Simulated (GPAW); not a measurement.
## CuAu (P4/mmm): the Cu K absorption edge

What does one-electron theory with a core hole give for the Cu K edge of CuAu (P4/mmm)?

Program: GPAW 26.7.0. Level of theory: X-ray absorption from dipole matrix elements to empty bands, plane-wave PAW LDA, without spin-orbit coupling. Results are calculated unless marked as measured.

The database entry behind the starting cell is an old determination (1936), so it need not match the best structure at ambient conditions.

### 1. The starting structure

The structure is tetragonal, space group P4/mmm (No. 123). Conventional cell: a = 2.811 Å, b = 2.811 Å, c = 3.685 Å, α = 90.00°, β = 90.00°, γ = 90.00°. Nearest to Au lie 8 Cu at 2.71 Å and 4 Au at 2.81 Å. Cu has 8 Au at 2.71 Å and 4 Cu at 2.81 Å nearest. Farther neighbours are not listed.

Structure file:

```cif
data_structure
_symmetry_space_group_name_H-M 'P 1'
_symmetry_Int_Tables_number 1
_cell_length_a 2.8107
_cell_length_b 2.8107
_cell_length_c 3.6850
_cell_angle_alpha 90.000
_cell_angle_beta 90.000
_cell_angle_gamma 90.000
_cell_volume 29.11
loop_
_atom_site_label
_atom_site_type_symbol
_atom_site_fract_x
_atom_site_fract_y
_atom_site_fract_z
_atom_site_occupancy
Au1 Au 0.00000 0.00000 0.00000 1
Cu2 Cu 0.50000 0.50000 0.50000 1
```

### 2. Ground state of the crystal

The ground state comes first: it tells whether the system has a gap, which decides how the excited electron is treated.

scf.py

```python
import numpy as np
from ase import Atoms
from ase.parallel import parprint, paropen
from gpaw import GPAW, PW, FermiDirac, Mixer, MixerDif, setup_paths
from gpaw.test import gen
setup_paths.insert(0, '.')
gen('Cu', name='nch1s', xcname='LDA', corehole=(1, 0, 0), write_xml=True)
from gpaw.mpi import world
world.barrier()

atoms = Atoms('AuCu',
    cell=[[2.81074946, 0, 0],
     [0, 2.81074946, 0],
     [0, 0, 3.685]],
    scaled_positions=[[0, 0, 0],
     [0.5, 0.5, 0.5]],
    pbc=True)
atoms.calc = calc = GPAW(legacy_gpaw=True, mode=PW(430), xc='LDA', setups={1: 'nch1s'},
    kpts={'size': (9, 9, 7), 'gamma': True}, occupations=FermiDirac(0.05),
    charge=0, mixer=Mixer(0.1, 5, 50), maxiter=150,
    convergence={'density': 0.0001}, txt='scf.txt')
energy = atoms.get_potential_energy() + calc.get_reference_energy()
ef = calc.get_fermi_level()
out = dict(energy=energy, fermi=ef, forces=atoms.get_forces().tolist())
parprint(f'all-electron energy {energy:.4f} eV, Fermi level {ef:.4f} eV')
ev = np.array([[calc.get_eigenvalues(k, s) for k in range(len(calc.get_ibz_k_points()))] for s in range(calc.get_number_of_spins())])
out['homo'], out['lumo'], out['counts'] = ev[ev < ef].max(), ev[ev > ef].min(), sorted(set((ev < ef).sum((0, 2)).tolist()))
out['filled'] = (ev[:, 0] < ef).sum(1).tolist()
import json
with paropen('out.json', 'w') as f:
    json.dump(out, f)
```

On the command line:

```bash
$ OMP_NUM_THREADS=1 mpirun -n 4 gpaw python scf.py
```

Numbers of over 12 decimals in the logs are rounded to 6 here.

The log of the run:

```text
Input parameters:
  convergence: {density: 0.0001}
  kpts: {gamma: True,
         size: (9, 9, 7)}
  maxiter: 150
  mixer: {backend: pulay,
          beta: 0.1,
          method: separate,
          nmaxold: 5,
          weight: 50}
  mode: {ecut: 430.0,
         name: pw}
  occupations: {fixmagmom: False,
                name: fermi-dirac,
                width: 0.05}
  setups: {1: nch1s}

Initialize ...

[... PAW data sets ...]

Reference energy: -561264.669988  # eV

Spin-paired calculation

[... convergence settings ...]
Symmetries present (total): 16
  [... symmetry matrices ...]

567 k-points: 9 x 9 x 7 Monkhorst-Pack grid
60 k-points in the irreducible part of the Brillouin zone
       k-points in crystal coordinates                weights
   0:     0.00000000    0.00000000    0.00000000          1/567
   1:     0.00000000    0.00000000    0.14285714          2/567
   2:     0.00000000    0.00000000    0.28571429          2/567
   3:     0.00000000    0.00000000    0.42857143          2/567
   4:     0.11111111    0.00000000    0.00000000          4/567
   5:     0.11111111    0.00000000    0.14285714          8/567
   6:     0.11111111    0.00000000    0.28571429          8/567
   7:     0.11111111    0.00000000    0.42857143          8/567
   8:     0.11111111    0.11111111    0.00000000          4/567
   9:     0.11111111    0.11111111    0.14285714          8/567
          ...
  59:     0.44444444    0.44444444    0.42857143          8/567

Wave functions: Plane wave expansion
  Cutoff energy: 430.000 eV
  Number of coefficients (min, max): 580, 609
  Pulay-stress correction: 0.000000 eV/Ang^3 (de/decut=0.000000)
  Using FFTW library
  Wavefunction extrapolation:
    Improved wavefunction reuse through dual PAW basis

Occupation numbers: Fermi-Dirac:
  width: 0.0500  # eV

Eigensolver
   Davidson(niter=2)

Densities:
  Coarse grid: 14*14*18 grid
  Fine grid: 28*28*36 grid
  Total Charge: 0.000000

Density mixing:
  Method: separate
  Backend: pulay
  Linear mixing parameter: 0.1
  old densities: 5
  Width of damping distribution: 1.1
  Damping of long wavelength oscillations: 50

[... Hamiltonian set-up ...]
Number of atoms: 2
Number of atomic orbitals: 18
Number of bands in calculation: 18
Number of valence electrons: 22
Bands to converge: occupied

... initialized

Initializing position-dependent things.

Density initialized from atomic densities
Creating initial wave functions:
  18 bands from LCAO basis set

Positions:
   0 Au     0.000000    0.000000    0.000000    ( 0.0000,  0.0000,  0.0000)
   1 Cu     1.405375    1.405375    1.842500    ( 0.0000,  0.0000,  0.0000)

Unit cell:
           periodic     x           y           z      points  spacing
  1. axis:    yes    2.810749    0.000000    0.000000    14     0.2008
  2. axis:    yes    0.000000    2.810749    0.000000    14     0.2008
  3. axis:    yes    0.000000    0.000000    3.685000    18     0.2047

  Lengths:   2.810749   2.810749   3.685000
  Angles:   90.000000  90.000000  90.000000

Effective grid spacing dv^(1/3) = 0.2021

iter:   1   -10.215955
iter:   2    -9.615843   -1.89  -1.25
iter:   3    -9.090800   -1.46  -1.37
iter:   4    -9.056918   -3.10  -1.84
iter:   5    -9.065721   -2.66  -1.96
iter:   6    -9.033858   -2.60  -2.63
iter:   7    -9.032120   -3.37  -2.76
iter:   8    -9.034446c  -3.92  -2.85
iter:   9    -9.030723c  -3.58  -2.63
iter:  10    -9.030724c  -6.06  -3.60
iter:  11    -9.030759c  -5.58  -3.65
iter:  12    -9.030765c  -7.28  -3.76
iter:  13    -9.030753c  -7.11  -3.77
iter:  14    -9.030752c  -7.82c -3.79
iter:  15    -9.030733c  -6.34  -3.81
iter:  16    -9.030714c  -6.08  -3.90
iter:  17    -9.030714c  -7.64c -4.69c

Converged after 17 iterations.

Dipole moment: (-0.000000, -0.000000, 0.000000) |e|*Ang

Energy contributions relative to reference atoms: (reference = -561264.669988)

Kinetic:        -21.384928
Potential:      +17.134049
External:        +0.000000
XC:              -5.022993
Entropy (-ST):   -0.003814
Local:           +0.245066
SIC:             +0.000000
--------------------------
Free energy:     -9.032620
Extrapolated:    -9.030714

Showing only first 2 kpts
 Kpt  Band  Eigenvalues  Occupancy
  0     9      7.33523    2.00000
  0    10      7.33523    2.00000
  0    11     10.89852    0.00000
  0    12     16.78740    0.00000

  1     9      7.18421    2.00000
  1    10      7.18421    2.00000
  1    11      9.50217    0.00000
  1    12     18.59501    0.00000

Fermi level: 8.76616

No gap
No difference between direct/indirect transitions

Forces in eV/Ang:
  0 Au   -0.00000   -0.00000    0.00000
  1 Cu    0.00000    0.00000    0.00000
Scalar-relativistic atomic LDA calculation for Cu (Copper, Z=29)
Core hole in 1s state (1s occupation: 2.0)
600 radial gridpoints.
|------------------------------------------------|
|------------------------------------------------|
[... the atom generator's iteration count ...]

Energy contributions:
-------------------------
Kinetic:    +1675.285700
XC:           -64.895881
Potential:  -3262.312180
-------------------------
Total:      -1651.922361

state      eigenvalue         ekin         rmax
-----------------------------------------------
1s^2.0 :  -324.467727   418.664247        0.034
2s^2.0 :   -38.956231    78.634526        0.197
2p^6.0 :   -33.679353    76.825479        0.158
3s^2.0 :    -4.193271    17.288793        0.614
3p^6.0 :    -2.647366    15.189343        0.619
3d^10.0:    -0.195673     9.285239        0.600
4s^1.0 :    -0.178486     1.169252        2.257
4p^0.0 :    -0.028757     0.396770        3.504
-----------------------------------------------
(units: Bohr and Hartree)

Generating PAW setup
Kinetic energy of the core from tauc = 1596.294566
Cutoffs:
rc(s)=2.200
rc(p)=2.200
rc(d)=2.000
rc(vbar)=1.800
rc(comp)=2.000
rc(nct)=2.200

Kinetic energy of the core states: 1581.264061
Charge: 0.0
Core electrons: 18.0
Valence electrons: 11.0
Pseudo-core charge: 0.387458
Shape function alpha=2.500
Pseudo-electron charge 4.216968
state    eigenvalue         norm
--------------------------------
4s(1) :    -0.178486     1.057125
*s    :     0.821514
4p(0) :    -0.028757     1.001617
*p    :     0.971243
3d(10):    -0.195673     0.277238
*d    :     0.804327
--------------------------------

Diagonalizing with gridspacing h=0.050

state   all-electron     PAW
-------------------------------
4s:      -0.178486    -0.178572
4p:      -0.028757    -0.028678
3d:      -0.195673    -0.196155
*f:                    0.071609
-------------------------------
all-electron energy -561273.7007 eV, Fermi level 8.7662 eV
```

Wall time 8.8 s (4 MPI ranks of Arm Neoverse V2, shared host); peak memory 0.16 GiB; 31 s of CPU time.

The mesh shows no gap, so the system is treated as a metal and the core electron is put at the Fermi level (neutral cell).

### 3. Spectrum without a core hole, Cu atom 2

Without a hole the spectrum is the empty density of states of the right symmetry on the absorber, weighted by matrix elements. It needs only the small cell and serves as the baseline. The data set with a hole of occupation 0 only carries the core orbital.

The absorber has 8 Au at 2.71 Å and 4 Cu at 2.81 Å (distorted cuboctahedral, site symmetry 4/mmm).

xas.py

```python
import numpy as np
from ase import Atoms
from ase.parallel import parprint, paropen
from gpaw import GPAW, PW, FermiDirac, Mixer, MixerDif, setup_paths
from gpaw.test import gen
setup_paths.insert(0, '.')
gen('Cu', name='nch1s', xcname='LDA', corehole=(1, 0, 0), write_xml=True)
from gpaw.mpi import world
world.barrier()

atoms = Atoms('AuCu',
    cell=[[2.81074946, 0, 0],
     [0, 2.81074946, 0],
     [0, 0, 3.685]],
    scaled_positions=[[0, 0, 0],
     [0.5, 0.5, 0.5]],
    pbc=True)
atoms.calc = calc = GPAW(legacy_gpaw=True, mode=PW(430), xc='LDA', setups={1: 'nch1s'},
    kpts={'size': (12, 12, 9), 'gamma': True}, occupations=FermiDirac(0.1),
    charge=0, mixer=Mixer(0.1, 5, 50), maxiter=150,
    convergence={'density': 0.0001}, txt='scf.txt')
energy = atoms.get_potential_energy() + calc.get_reference_energy()
ef = calc.get_fermi_level()
out = dict(energy=energy, fermi=ef, forces=atoms.get_forces().tolist())
parprint(f'all-electron energy {energy:.4f} eV, Fermi level {ef:.4f} eV')
ev = np.array([[calc.get_eigenvalues(k, s) for k in range(len(calc.get_ibz_k_points()))] for s in range(calc.get_number_of_spins())])
out['homo'], out['lumo'], out['counts'] = ev[ev < ef].max(), ev[ev > ef].min(), sorted(set((ev < ef).sum((0, 2)).tolist()))
out['filled'] = (ev[:, 0] < ef).sum(1).tolist()

from ase.units import Ha
from gpaw.xas import dipole_matrix_elements
nb = int(calc.get_number_of_electrons() / 2) + 21
top = nb
nscf = calc.fixed_density(kpts={'size': (9, 9, 7), 'gamma': True},
    convergence={'eigenstates': 1.0}, txt='nscf.txt')
nscf.diagonalize_full_hamiltonian(nbands=nb)
cell = atoms.cell.array
ops = [cell.T @ U.T @ np.linalg.inv(cell.T) for U in nscf.wfs.kd.symmetry.op_scc]
E = np.arange(-25, 34, 0.1)
fwhm = np.interp(E, [4, 25], [1.55, 3.5])
Y, X, zero, highest = 0, 0, 1e9, 1e9
for spin in range(nscf.get_number_of_spins()):
    wfs = nscf.wfs
    A = dipole_matrix_elements(wfs.setups[1])
    eps = np.zeros((wfs.kd.nibzkpts, nb))
    d = np.zeros((3, A.shape[1], wfs.kd.nibzkpts, nb), complex)
    for kpt in wfs.kpt_u:
        if kpt.s == spin and 1 in kpt.P_ani:
            eps[kpt.k] = kpt.eps_n * Ha
            d[:, :, kpt.k] = (kpt.weight * wfs.nspins / 2) ** 0.5 * np.inner(A, kpt.P_ani[1])
    world.sum(eps)
    world.sum(d)
    T = np.einsum('amkn,bmkn->abkn', d, d.conj()).real
    T = sum(np.einsum('ai,ijkn,bj->abkn', R, T, R) for R in ops) / len(ops)
    empty = eps > ef
    zero, highest = min(zero, eps[empty].min()), min(highest, eps[:, top - 1].min())
    lines = [(eps, T, empty)] if spin == 0 else lines + [(eps, T, empty)]
for eps, T, empty in lines:
    f = np.einsum('aakn->akn', T).reshape(3, -1)
    x = eps.ravel() - zero
    w = np.interp(x, E, fwhm) / 2.35482
    g = np.exp(-0.5 * ((E[:, None] - x) / w) ** 2) / (w * (2 * np.pi) ** 0.5)
    Y = Y + (f * empty.ravel()) @ g.T
    X = X + (f * ~empty.ravel()) @ g.T
out.update(E=E.round(2).tolist(), xas=Y.tolist(), xes=X.tolist(), zero=zero, valid=highest - zero, nk=len(eps), nb=nb)
for i in range(0, len(E), 10):
    parprint(f'{E[i]:7.2f}', *(f'{v:10.3e}' for v in Y[:, i]))
import json
with paropen('out.json', 'w') as f:
    json.dump(out, f)
```

On the command line:

```bash
$ OMP_NUM_THREADS=1 mpirun -n 4 gpaw python xas.py
```

The log of the run:

```text
Input parameters:
  convergence: {density: 0.0001}
  kpts: {gamma: True,
         size: (12, 12, 9)}
  maxiter: 150
  mixer: {backend: pulay,
          beta: 0.1,
          method: separate,
          nmaxold: 5,
          weight: 50}
  mode: {ecut: 430.0,
         name: pw}
  occupations: {fixmagmom: False,
                name: fermi-dirac,
                width: 0.1}
  setups: {1: nch1s}

Initialize ...

[...]
*d    :     0.804327
--------------------------------

Diagonalizing with gridspacing h=0.050

state   all-electron     PAW
-------------------------------
4s:      -0.178486    -0.178572
4p:      -0.028757    -0.028678
3d:      -0.195673    -0.196155
*f:                    0.071609
-------------------------------
all-electron energy -561273.6830 eV, Fermi level 8.7714 eV
[...]
32.00  1.325e-07  1.325e-07  1.240e-07
  33.00  1.532e-07  1.532e-07  1.471e-07
[key lines of the parts left out:]
Converged after 16 iterations.
Dipole moment: (-0.000000, -0.000000, 0.000000) |e|*Ang
Free energy:     -9.023856
Fermi level: 8.77139
```

Run time: 16 s. Hardware: 4 MPI ranks; peak memory 0.22 GiB.

The Cu K spectrum, Cu atom 2, no core hole (energy from the lowest empty level; intensity scaled to a mean of 1 over the first 20 eV; polarised curves are means over the symmetry-equivalent atoms):

```tsv
E (eV)	isotropic	ε ⊥ c	ε ∥ c
-2.0	0.00	0.00	0.00
-1.5	0.00	0.00	0.00
-1.0	0.02	0.02	0.02
-0.5	0.08	0.09	0.06
0.0	0.19	0.21	0.15
0.5	0.32	0.35	0.26
1.0	0.40	0.44	0.34
1.5	0.43	0.46	0.37
2.0	0.43	0.44	0.39
2.5	0.41	0.41	0.40
3.0	0.41	0.41	0.41
3.5	0.42	0.43	0.41
4.0	0.42	0.42	0.41
4.5	0.43	0.41	0.46
5.0	0.46	0.43	0.51
5.5	0.50	0.49	0.52
6.0	0.55	0.55	0.55
6.5	0.62	0.62	0.62
7.0	0.69	0.69	0.69
7.5	0.75	0.77	0.71
8.0	0.85	0.89	0.76
8.5	1.00	1.06	0.88
9.0	1.17	1.24	1.04
9.5	1.31	1.37	1.18
10.0	1.41	1.47	1.31
10.5	1.50	1.55	1.40
11.0	1.58	1.62	1.49
11.5	1.64	1.66	1.61
12.0	1.68	1.65	1.73
12.5	1.66	1.60	1.79
13.0	1.61	1.53	1.77
13.5	1.54	1.46	1.70
14.0	1.46	1.39	1.62
14.5	1.39	1.32	1.54
15.0	1.32	1.25	1.44
15.5	1.23	1.19	1.32
16.0	1.16	1.14	1.19
16.5	1.10	1.10	1.10
17.0	1.07	1.08	1.05
17.5	1.09	1.11	1.05
18.0	1.16	1.19	1.10
18.5	1.25	1.29	1.17
19.0	1.34	1.38	1.25
19.5	1.37	1.41	1.30
20.0	1.37	1.38	1.33
20.5	1.32	1.30	1.34
21.0	1.25	1.21	1.33
21.5	1.20	1.13	1.32
22.0	1.15	1.07	1.30
22.5	1.10	1.03	1.25
23.0	1.05	0.99	1.17
23.5	0.99	0.94	1.07
24.0	0.92	0.90	0.96
24.5	0.84	0.84	0.85
25.0	0.78	0.79	0.76
25.5	0.73	0.75	0.69
26.0	0.69	0.71	0.64
26.5	0.67	0.70	0.60
27.0	0.66	0.71	0.57
27.5	0.67	0.72	0.55
28.0	0.67	0.74	0.53
28.5	0.67	0.75	0.52
29.0	0.67	0.74	0.52
29.5	0.66	0.73	0.53
30.0	0.66	0.71	0.55
30.5	0.66	0.71	0.58
31.0	0.68	0.71	0.62
31.5	0.71	0.73	0.67
32.0	0.75	0.77	0.72
```

Main maxima below 30 eV (height): 12.2 eV (1.68) and 19.6 eV (1.38). A K edge sees empty p states on the absorber.

The same matrix elements for filled bands give the Cu K emission of Cu atom 2 (ground-state approximation; energy from the lowest empty level, largest value 1):

```tsv
E (eV)	emission
-24.00	0.00
-23.25	0.00
-22.50	0.00
-21.75	0.00
-21.00	0.00
-20.25	0.00
-19.50	0.00
-18.75	0.00
-18.00	0.00
-17.25	0.00
-16.50	0.00
-15.75	0.00
-15.00	0.00
-14.25	0.00
-13.50	0.00
-12.75	0.00
-12.00	0.00
-11.25	0.00
-10.50	0.00
-9.75	0.01
-9.00	0.05
-8.25	0.14
-7.50	0.28
-6.75	0.50
-6.00	0.82
-5.25	1.00
-4.50	0.85
-3.75	0.65
-3.00	0.58
-2.25	0.52
-1.50	0.44
-0.75	0.44
0.00	0.30
0.75	0.08
1.50	0.01
2.25	0.00
3.00	0.00
```

Emission maxima: -5.2 eV (1.00).

### 4. Reference energy of the supercell

The photon energy needs a difference of total energies, so the cell and mesh of the coming hole run are first run without a hole.

Edit scf.py of step 2 so:

```diff
@@ -10,11 +10,25 @@
 
-atoms = Atoms('AuCu',
-    cell=[[2.81074946, 0, 0],
-     [0, 2.81074946, 0],
-     [0, 0, 3.685]],
+atoms = Atoms('Au8Cu8',
+    cell=[[5.62149891, 0, 3.685],
+     [0, 5.62149891, 3.685],
+     [-5.62149891, 0, 3.685]],
     scaled_positions=[[0, 0, 0],
-     [0.5, 0.5, 0.5]],
+     [0.5, 0, 0.5],
+     [0.25, 0, 0.75],
+     [0.25, 0.5, 0.25],
+     [0.75, 0, 0.25],
+     [0, 0.5, 0.5],
+     [0.75, 0.5, 0.75],
+     [0.5, 0.5, 0],
+     [0.25, 0.25, 0],
+     [0.75, 0.25, 0.5],
+     [0.5, 0.25, 0.75],
+     [0.5, 0.75, 0.25],
+     [0, 0.25, 0.25],
+     [0.25, 0.75, 0.5],
+     [0, 0.75, 0.75],
+     [0.75, 0.75, 0]],
     pbc=True)
-atoms.calc = calc = GPAW(legacy_gpaw=True, mode=PW(430), xc='LDA', setups={1: 'nch1s'},
-    kpts={'size': (9, 9, 7), 'gamma': True}, occupations=FermiDirac(0.05),
+atoms.calc = calc = GPAW(legacy_gpaw=True, mode=PW(430), xc='LDA', setups={8: 'nch1s'},
+    kpts={'size': (5, 5, 5), 'gamma': True}, occupations=FermiDirac(0.1),
     charge=0, mixer=Mixer(0.1, 5, 50), maxiter=150,
```

On the command line:

```bash
$ OMP_NUM_THREADS=1 mpirun -n 4 gpaw python scf.py
```

The log of the run:

```text
Input parameters:
  convergence: {density: 0.0001}
  kpts: {gamma: True,
         size: (5, 5, 5)}
  maxiter: 150
  mixer: {backend: pulay,
          beta: 0.1,
          method: separate,
          nmaxold: 5,
          weight: 50}
  mode: {ecut: 430.0,
         name: pw}
  occupations: {fixmagmom: False,
                name: fermi-dirac,
                width: 0.1}
  setups: {8: nch1s}

Initialize ...

[...]
*s    :     0.821514
4p(0) :    -0.028757     1.001617
*p    :     0.971243
3d(10):    -0.195673     0.277238
*d    :     0.804327
--------------------------------

Diagonalizing with gridspacing h=0.050

state   all-electron     PAW
-------------------------------
4s:      -0.178486    -0.178572
4p:      -0.028757    -0.028678
3d:      -0.195673    -0.196155
*f:                    0.071609
-------------------------------
all-electron energy -4490189.4772 eV, Fermi level 8.8176 eV
[key lines of the parts left out:]
Converged after 21 iterations.
Dipole moment: (0.000000, 0.000000, 0.000000) |e|*Ang
Free energy:    -72.196503
Fermi level: 8.81757
```

Run time: 4.2 min. Hardware: 4 MPI ranks; peak memory 0.47 GiB; 17 min of CPU time.

Reference energy: -4490189.477 eV with the cores included.

(Continued in part 2 of 2.)

[Banner, clock and machine lines of the logs are left out without a mark of their own.]

[Logs are printed without paths, hosts, clocks, repeated set-up lines and the standing remarks that a program may print on its own settings, such as how far it seeks lower states.]

[Hosts, paths, dates, database ids (printed as entryN), source tags and the programs' standing remarks are cut or masked in the printed files.]

[Lists of maxima count a maximum above −3 eV only where it reaches 4 % of the highest in the window and stands out from its surroundings by 2 % of it (1.5 % where it reaches 55 %); shoulders and weaker maxima are passed over, and of the rest the first, up to two pre-edge ones and the few strongest are named.]
